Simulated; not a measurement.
# 2H-VSe2 monolayer in a perpendicular field, part 3 of 3

Wanted: the out-of-plane response of the 2H-VSe2 monolayer. A positive field points along +c.

Plane-wave DFT, PBE-D3(BJ), built-in PAW.

So far. Step 7 (Single point, field -0.3 V/Å): The dipole is -0.0862 e·Å, and the gap 0.118 eV. Step 8 (Response, atoms held): The induced dipole is that of a conductor 5.53 Å thick.

### Step 9. Relaxing in the field, field 0.1 V/Å

This step: plane-wave DFT, PBE-D3(BJ), built-in PAW.

Now the atoms may follow the field. A weak field makes forces of meV/Å to tens of meV/Å, so the force tolerance is set well below the usual one.

input.yaml

```yaml
crystal:
  lattice:
    - [3.294421248, 0.0, 0.0]
    - [-1.647210624, 2.8530524916, 0.0]
    - [0.0, 0.0, 21.2049009741]
  atoms:
    - { symbol: Se, position: [0.3333333333, 0.6666666667, 0.424430183], spin: -0.05 }
    - { symbol: V, position: [0.0, 0.0, 0.5], spin: 0.88 }
    - { symbol: Se, position: [0.3333333333, 0.6666666667, 0.575569817], spin: -0.05 }
magnetization:
  spin_polarized: true
kpoints:
  mp_grid: { grid: [12, 12, 1] }
hamiltonian:
  xc: pbe
  dispersion: d3bj
scf:
  occupations: { method: fermi_dirac, width: 0.05 }
  convergence: { dr2_threshold: 1.0e-10 }
efield:
  axis: 3
  dipole_correction: true
  ramp_position: 0.97
  ramp_width: 0.06
  amplitude: 0.1
relax:
  f_tol: 0.001
  max_steps: 60
output:
  write_potential: true
  write_density: true
  volumetric_format: npy
```

Launch:

```sh
dft run input.yaml --threads 4 --pin off --max-ram 6144MiB --backend cpu --events-out ev --progress --plain --runs-dir out
```

Numbers of over 12 decimals in the logs are rounded to 6 here.

Output:

```text
[...]
Crystal: 3 atoms, lattice volume = 199.308 Å³
Basis set: ecut = 420 eV, 3983 PW (Γ), exchange–correlation on 48×48×288 points (8 copies of the dense FFT grid, shifted against one another)
Bands: 28, of which v1, the nominal top of the filled ones, is band 23 counted from 1 (22 counted from 0)
Symmetry: 6 space group operations
k-points: 19 of 144 (time reversal used)
[...]
Starting moments: Σ|m| = 0.98 μB on 3 of 3 sites
[...]
SCF iter   1: F=—  HF=-13852.710570 eV  |F-HF|=—  |Δ(HF+E_count)|=         —  Δρ=1.16e-2 (↑1.16e-2 ↓9.95e-3)  dr2=1.57e0  dr2_m=2.13e-2  M=0.699 μB ∫|m|=0.861 μB  β_m=1.00  ethr=3.10e-3  p=0.029 e·Å  D=2.66e-2 V/Å  ΔV_dip=-0.56 eV  dr2_dipole=2.54e-7  V_vac-E_F(+/−)=6.72/5.38 eV  ⟨swp⟩=9.2  Hψ=5260  notcnv=0
[...]
SCF iter  18: F=-13853.667143 eV  HF=-13853.667143 eV  |F-HF|=8.09e-10  |Δ(HF+E_count)|=   1.48e-9  Δρ=2.44e-8 (↑2.01e-8 ↓2.44e-8)  dr2=3.74e-12  dr2_m=9.52e-14  M=0.978 μB ∫|m|=1.246 μB  ethr=1.00e-12  p=0.029 e·Å  D=2.61e-2 V/Å  ΔV_dip=-0.55 eV  dr2_dipole=4.06e-15  V_vac-E_F(+/−)=6.07/4.71 eV  ⟨swp⟩=5.2  Hψ=4982  notcnv=0
SCF 1 converged in 18 iterations: F = -13853.667143 eV  dr2 = 3.74e-12
[...]
relax step   1: F+E_penalty+E_count = -13853.66714272 eV  Δ(F+E_penalty+E_count) = +0.000e0 eV  max|allowed force component| = 6.219e-3 eV/Å  Δτ_max = 0.0000 Å  (18 SCF iters, accepted)
[...]
SCF iter  12: F=-13853.667144 eV  HF=-13853.667144 eV  |F-HF|=4.18e-11  |Δ(HF+E_count)|=  5.46e-12  Δρ=5.82e-8 (↑1.12e-8 ↓5.82e-8)  dr2=1.87e-11  dr2_m=1.48e-12  M=0.978 μB ∫|m|=1.246 μB  ethr=1.00e-12  p=0.029 e·Å  D=2.61e-2 V/Å  ΔV_dip=-0.55 eV  dr2_dipole=1.07e-12  V_vac-E_F(+/−)=6.07/4.71 eV  ⟨swp⟩=5.0  Hψ=4617  notcnv=0
SCF 2 converged in 12 iterations: F = -13853.667144 eV  dr2 = 1.87e-11
relax step   2: F+E_penalty+E_count = -13853.66714399 eV  Δ(F+E_penalty+E_count) = -1.271e-6 eV  max|allowed force component| = 1.115e-3 eV/Å  Δτ_max = 0.0003 Å  (12 SCF iters, accepted)
SCF iter   1: F=—  HF=-13853.667144 eV  |F-HF|=—  |Δ(HF+E_count)|=         —  Δρ=2.14e-6 (↑2.14e-6 ↓1.45e-6)  dr2=9.37e-9  dr2_m=3.13e-9  M=0.978 μB ∫|m|=1.246 μB  β_m=1.00  ethr=5.73e-10  p=0.029 e·Å  D=2.61e-2 V/Å  ΔV_dip=-0.55 eV  dr2_dipole=1.50e-10  V_vac-E_F(+/−)=6.07/4.71 eV  ⟨swp⟩=3.0  Hψ=3156  notcnv=0  defer=24
[...]
SCF iter  11: F=-13853.667144 eV  HF=-13853.667144 eV  |F-HF|=5.46e-12  |Δ(HF+E_count)|=  2.91e-11  Δρ=4.59e-8 (↑4.59e-8 ↓4.08e-8)  dr2=2.95e-11  dr2_m=2.52e-14  M=0.978 μB ∫|m|=1.246 μB  ethr=1.00e-12  p=0.029 e·Å  D=2.61e-2 V/Å  ΔV_dip=-0.55 eV  dr2_dipole=6.81e-16  V_vac-E_F(+/−)=6.07/4.71 eV  ⟨swp⟩=5.0  Hψ=4432  notcnv=0
SCF 3 converged in 11 iterations: F = -13853.667144 eV  dr2 = 2.95e-11
relax step   3: F+E_penalty+E_count = -13853.66714407 eV  Δ(F+E_penalty+E_count) = -7.557e-8 eV  max|allowed force component| = 1.643e-4 eV/Å  Δτ_max = 0.0001 Å  (11 SCF iters, accepted)
[...]
the band table was solved once a step of the walk had ended and its energy, with any forces and stress, was formed, with the checks that follow a solve (5819 applications of the Hamiltonian). They found nothing against the state; the energy, forces and stress were not computed again (output.eigenvalues in the input reference)
[...]
SCF converged after 11 iterations
Stability not checked: this state was not tested for a lower state beside it, because the mixer in use, unlike msr1, does not test its closes by its own steps (another_mixer; see scf.mixing.algorithm and scf.lower_state_search)
Magnetization: 0.9775 μB (22.9888 up, 22.0112 down)
Absolute magnetization: 1.2409 μB (∫|ρ↑−ρ↓|, with the PAW one-centre terms)
[...]
Per-site moments (μB) at R_I (Å): [(-0.045572, 1.026051), (0.878301, 1.025857), (-0.044871, 1.025857)]
Free energy (F): -13853.667144 eV
[...]
Internal energy: -13853.663387 eV  (E = F + TS)
E sigma→0 (E₀):  -13853.665266 eV
Entropy (-TS):   -0.003757 eV (-1.252 meV/atom)
Fermi energy:    -0.645063 eV
Dipole field:    D = 0.026106 V/Å  (p = 0.028755 e·Å, saw-weighted, corrected)
Work function:   not extracted (applied field tilts the vacuum); planar V_es + V_field profile in the machine report
[...]
--- Forces (eV/Å), atoms counted from 1 ---
  atom   1  Se     0.00000000     0.00000000    -0.00004277
  atom   2  V      0.00000000     0.00000000    -0.00012077
  atom   3  Se    -0.00000000     0.00000000     0.00016472
  max |Σ_I F_I| component: 1.18e-6 eV/Å
--- Band table (eV; the first three rows and the last of 38) ---
  k-point 0 ↑: bands = [... 19 lower, -2.2478, -1.3727, -1.3727, -0.7923, 2.1083, 2.1083, 2.1807, 2.1807, ... 1 higher]
  k-point 1 ↑: bands = [... 19 lower, -2.2776, -1.4960, -1.3736, -0.8214, 1.7454, 1.7645, 2.0168, 2.1764, ... 1 higher]
  k-point 2 ↑: bands = [... 19 lower, -2.1122, -1.7994, -1.5310, -0.9522, 1.0877, 1.3310, 1.6188, 2.3252, ... 1 higher]
  k-point 18 ↓: bands = [... 19 lower, -3.6911, -3.6662, -1.9608, 0.2126, 1.2829, 1.7977, 2.0969, 3.0370, ... 1 higher]
--- Relaxed structure (3 steps of the walk, 3 accepted, 0 SCFs on fresh bases) ---
  F+E_penalty+E_count = -13853.66714407 eV   max|allowed force component| = 1.643e-4 eV/Å
  atoms:
    - { symbol: Se, position: [0.333333, 0.666667, 0.424419] }
    - { symbol: V, position: [0.0, -2.8783559898885975e-17, 0.500011] }
    - { symbol: Se, position: [0.333333, 0.666667, 0.575570] }
```

It took 12 s on 4 threads of Intel Xeon Platinum 8488C (Sapphire Rapids), shared host; peak memory 0.67 GiB; 46 s of CPU time.

Hardly anything moved in the relaxation; the energy changed by under 0.2 meV an atom.

This step gave:

```
energy at zero smearing : -13853.6653 eV
total moment            : 0.9775 μB
site moments            : -0.04557, 0.8783, -0.04487 μB
dipole along the normal : 0.02875 e·Å
```

The relaxation took 3 steps and lowered the energy by 1.3e-6 eV; the largest force on the free atoms ends at 1.6e-4 eV/Å.

The dipole is 0.0288 e·Å, and the gap on the mesh 0.117 eV.

### Step 10. Relaxing in the field, field -0.1 V/Å

The opposite sign, again from the field-free geometry; the difference of the two cancels what relaxes without a field.

Edit input.yaml of step 9 so:

```diff
@@ -24,3 +24,3 @@
   ramp_width: 0.06
-  amplitude: 0.1
+  amplitude: -0.1
 relax:
```

Output:

```text
[...]
Crystal: 3 atoms, lattice volume = 199.308 Å³
Basis set: ecut = 420 eV, 3983 PW (Γ), exchange–correlation on 48×48×288 points (8 copies of the dense FFT grid, shifted against one another)
Bands: 28, of which v1, the nominal top of the filled ones, is band 23 counted from 1 (22 counted from 0)
Symmetry: 6 space group operations
[...]
--- Relaxed structure (3 steps of the walk, 3 accepted, 0 SCFs on fresh bases) ---
  F+E_penalty+E_count = -13853.66714407 eV   max|allowed force component| = 1.638e-4 eV/Å
  atoms:
    - { symbol: Se, position: [0.333333, 0.666667, 0.424430] }
    - { symbol: V, position: [0.0, -2.8783559898885975e-17, 0.499989] }
    - { symbol: Se, position: [0.333333, 0.666667, 0.575581] }
[key lines of the parts left out:]
SCF converged after 11 iterations
Magnetization: 0.9775 μB (22.9888 up, 22.0112 down)
Free energy (F): -13853.667144 eV
Fermi energy:    -0.645064 eV
Dipole field:    D = -0.026106 V/Å  (p = -0.028755 e·Å, saw-weighted, corrected)
```

Run time: 12 s. Hardware: 4 threads; peak memory 0.67 GiB.

No atom moved by 0.005 Å in the relaxation.

This step gave:

```
site moments            : -0.04487, 0.8783, -0.04557 μB
dipole along the normal : -0.02875 e·Å
```

The relaxation took 3 steps and lowered the energy by 1.3e-6 eV; the largest force on the free atoms ends at 1.6e-4 eV/Å.

The dipole is -0.0288 e·Å, and the gap on the mesh 0.117 eV.

### Step 11. Response, atoms relaxed

This step: plane-wave DFT, PBE-D3(BJ), built-in PAW; response to a field along the normal, atoms relaxed.

The same analysis on the two relaxed runs holds the ionic part too; their mesh is coarser, so small differences from the held value can come from that.

Numbers from this step:

```
equivalent conductor thickness p/(ε₀AE) : 5.536 Å
```

Table of dipole of the cell by applied field:

```
applied field (V/Å)  dipole of the cell (e·Å)
            -0.1000                   -0.0288
             0.1000                    0.0288
```

The total moment stays at 0.978 μB for applied field from -0.1 to 0.1 V/Å.

Local field over the applied field, running mean. From the potentials at -0.1 and 0.1 V/Å; running mean over 2.5 Å. Local field over applied field against z:

z (Å), local field over applied field and a bar:
```
     4.12      0.999 ##############################
     4.42      0.999 ##############################
     4.86      0.996 ##############################
     5.15      0.993 ##############################
     5.60      0.982 #############################
     5.89      0.968 #############################
     6.18      0.943 ############################
     6.63      0.872 ##########################
     6.92      0.797 ########################
     7.22      0.709 #####################
     7.66      0.561 #################
     7.95      0.459 ##############
     8.39      0.314 #########
     8.69      0.224 #######
     8.98      0.141 ####
     9.42      0.070 ##
     9.72      0.041 #
    10.01      0.015 
    10.46      0.008 
    10.75      0.008 
    11.19      0.015 
    11.49      0.041 #
    11.78      0.070 ##
    12.22      0.141 ####
    12.52      0.224 #######
    12.81      0.314 #########
    13.25      0.459 ##############
    13.55      0.561 #################
    13.99      0.709 #####################
    14.28      0.797 ########################
    14.58      0.872 ##########################
    15.02      0.943 ############################
    15.31      0.968 #############################
    15.61      0.982 #############################
    16.05      0.993 ##############################
    16.35      0.996 ##############################
    16.79      0.999 ##############################
    17.08      0.999 ##############################
```

The induced electron density oscillates, so the rows of the table below give means over windows of 0.88 Å about each position, cut where the curve ends. Its maxima inside the range that stand out by 2 % of the span (Å: e/Å³ per V/Å): 7.95: 0.00406, 8.69: 0.00562, 9.57: -0.00170, 11.04: 0.00666, 11.93: 0.00451, 12.81: -0.00349. Its minima: 8.39: 0.00349, 9.28: -0.00451, 10.16: -0.00666, 11.63: 0.00170, 12.52: -0.00562, 13.25: -0.00406.

Electrons, planar mean, per unit field. Induced electron density against z; means over each step:

z (Å), induced electron density (e/Å³ per V/Å) and a bar from the least value:
```
     4.56    0.00001 ###############
     5.44    0.00007 ###############
     6.32    0.00041 #################
     7.20    0.00194 #######################
     8.08    0.00378 ##############################
     8.96    0.00097 ###################
     9.84   -0.00374 
    10.72    0.00171 ######################
    11.60    0.00310 ###########################
    12.48   -0.00304 ###
    13.36   -0.00356 #
    14.24   -0.00133 ##########
    15.12   -0.00026 ##############
    16.00   -0.00004 ###############
    16.88   -0.00001 ###############
```

The induced dipole is that of a conductor 5.54 Å thick.

### Step 12. Varying the input: efield.amplitude = -0.2

This step: plane-wave DFT, PBE-D3(BJ), built-in PAW.

A run with a changed input: it repeats the earlier run at 0.1 V/Å with efield.amplitude from 0.1 to -0.2.

Edit input.yaml of step 10 so:

```diff
@@ -12,3 +12,6 @@
 kpoints:
-  mp_grid: { grid: [12, 12, 1] }
+  mp_grid: { grid: [18, 18, 1] }
+  band_path:
+    path: [[0, 0, 0], [0.5, 0, 0], [0.33333333, 0.33333333, 0], [0, 0, 0]]
+    npoints: 16
 hamiltonian:
@@ -24,6 +27,3 @@
   ramp_width: 0.06
-  amplitude: -0.1
-relax:
-  f_tol: 0.001
-  max_steps: 60
+  amplitude: -0.2
 output:
```

Output:

```text
[...]
Crystal: 3 atoms, lattice volume = 199.308 Å³
Basis set: ecut = 420 eV, 3983 PW (Γ)
Bands: 28, of which v1, the nominal top of the filled ones, is band 23 counted from 1 (22 counted from 0)
Symmetry: 6 space group operations
k-points: 37 of 324 (time reversal used)
[...]
Starting moments: Σ|m| = 0.98 μB on 3 of 3 sites
[...]
SCF iter   1: F=—  HF=-13852.778764 eV  |F-HF|=—  |Δ(HF+E_count)|=         —  Δρ=1.63e-2 (↑1.63e-2 ↓1.00e-2)  dr2=1.61e0  dr2_m=1.35e-1  M=0.420 μB ∫|m|=0.501 μB  β_m=0.65  ethr=3.10e-3  p=-0.059 e·Å  D=-5.32e-2 V/Å  ΔV_dip=1.13 eV  dr2_dipole=1.96e-7  V_vac-E_F(+/−)=4.69/7.41 eV  ⟨swp⟩=9.3  Hψ=10404  notcnv=0
[...]
SCF iter  16: F=-13853.671638 eV  HF=-13853.671638 eV  |F-HF|=2.18e-11  |Δ(HF+E_count)|=  3.09e-11  Δρ=2.33e-8 (↑2.33e-8 ↓1.63e-8)  dr2=3.80e-12  dr2_m=3.64e-13  M=0.980 μB ∫|m|=1.248 μB  ethr=1.00e-12  p=-0.057 e·Å  D=-5.22e-2 V/Å  ΔV_dip=1.11 eV  dr2_dipole=3.04e-14  V_vac-E_F(+/−)=4.00/6.74 eV  ⟨swp⟩=7.2  Hψ=6550  notcnv=0
SCF 1 converged in 16 iterations: F = -13853.671638 eV  dr2 = 3.80e-12
[...]
SCF converged after 16 iterations
Magnetization: 0.9801 μB (22.9901 up, 22.0099 down)
Absolute magnetization: 1.2423 μB (∫|ρ↑−ρ↓|, with the PAW one-centre terms)
[...]
Per-site moments (μB) at R_I (Å): [(-0.044446, 1.025922), (0.879873, 1.025922), (-0.045489, 1.025922)]
Free energy (F): -13853.671638 eV
[...]
Internal energy: -13853.668134 eV  (E = F + TS)
E sigma→0 (E₀):  -13853.669886 eV
Entropy (-TS):   -0.003504 eV (-1.168 meV/atom)
Fermi energy:    -0.639840 eV
Dipole field:    D = -0.052179 V/Å  (p = -0.057472 e·Å, saw-weighted, corrected)
Work function:   not extracted (applied field tilts the vacuum); planar V_es + V_field profile in the machine report
[...]
--- Band table (eV; the first three rows and the last of 74) ---
  k-point 0 ↑: bands = [... 19 lower, -2.2494, -1.3747, -1.3747, -0.7936, 2.1059, 2.1059, 2.1798, 2.1798, ... 1 higher]
  k-point 1 ↑: bands = [... 19 lower, -2.3043, -1.4312, -1.3699, -0.8055, 1.9304, 1.9652, 2.1016, 2.1406, ... 1 higher]
  k-point 2 ↑: bands = [... 19 lower, -2.2356, -1.5853, -1.4008, -0.8510, 1.5087, 1.5816, 1.9000, 2.2203, ... 1 higher]
  k-point 36 ↓: bands = [... 19 lower, -3.6928, -3.6675, -1.9616, 0.2126, 1.2824, 1.7973, 2.0971, 3.0364, ... 1 higher]
```

Wall time 13 s (4 threads); peak memory 0.85 GiB; 50 s of CPU time.

This step gave:

* energy at zero smearing: -13853.6699 eV
* total moment: 0.9801 μB
* site moments: -0.04445, 0.8799, -0.04549 μB
* dipole along the normal: -0.05747 e·Å

Deep bands are left out, so band numbers here count from the lowest band kept and differ from the log's. Electronic bands along the path, in eV, zero at the Fermi level of the run, which the smearing sets inside the gap; # counts the bands kept:

| point | up #5 | up #6 | up #7 | up #8 | down #4 | down #5 | down #6 | down #7 |
| --- | --- | --- | --- | --- | --- | --- | --- | --- |
| Γ | -0.73 | -0.73 | -0.15 | 2.75 | -1.14 | -0.41 | -0.41 | 0.87 |
| halfway | -1.23 | -1.17 | -0.57 | 1.36 | -1.28 | -1.16 | -0.84 | 0.39 |
| M | -1.40 | -0.74 | -0.68 | 1.01 | -1.91 | -1.27 | -0.63 | 0.10 |
| halfway | -2.35 | -1.41 | -0.25 | 0.94 | -2.47 | -2.22 | -1.27 | 0.59 |
| K | -3.06 | -1.49 | -0.04 | 0.71 | -3.05 | -3.03 | -1.32 | 0.85 |
| halfway | -1.60 | -0.88 | -0.53 | 1.26 | -2.05 | -1.32 | -0.84 | 0.41 |
| Γ | -0.73 | -0.73 | -0.15 | 2.75 | -1.14 | -0.41 | -0.41 | 0.87 |

```
                     quantity  this run  earlier run  difference
dipole along the normal (e·Å)  -0.05747      0.02873      -0.086
      gap along the path (eV)    0.1176       0.1176           0
            total moment (μB)    0.9801       0.9801     -6.2e-6
```

The applied field differs, and the slope found earlier predicts a dipole of -0.0575 e·Å; this run gives -0.0575 e·Å, in line with it.

### Step 13. Outcome

* gap without field: 0.118 eV
* ionisation energy, upper face: 5.45 eV
* electron affinity, upper face: 5.33 eV
* equivalent conductor thickness, atoms held: 5.53 Å
* equivalent conductor thickness, atoms relaxed: 5.54 Å

The induced dipole equals that of a perfect conductor 5.53 Å thick, while the outer atoms lie 3.20 Å apart; an out-of-plane ε follows only once a thickness t is chosen, by 1 − 1/ε = 5.53 Å / t. The gap stays within 0.01 eV of 0.12 eV over the fields run, up to 0.5 V/Å in size. Semilocal functionals give gaps that are too small, and excitons are not included. The magnetic order is the one reached from the typed start; other orders were not compared. Spin-orbit coupling is left out.

[Logs are printed without paths, hosts, clocks, repeated set-up lines and the standing remarks that a program may print on its own settings, such as how far it seeks lower states.]

[Hosts, paths, dates, database ids (printed as entryN), source tags and the programs' standing remarks are cut or masked in the printed files.]

[Maps of the electrostatic potential energy from the program leave out the sawtooth potential of an applied field or a dipole correction, so their vacuum need not be flat; planar profiles and work functions include it.]
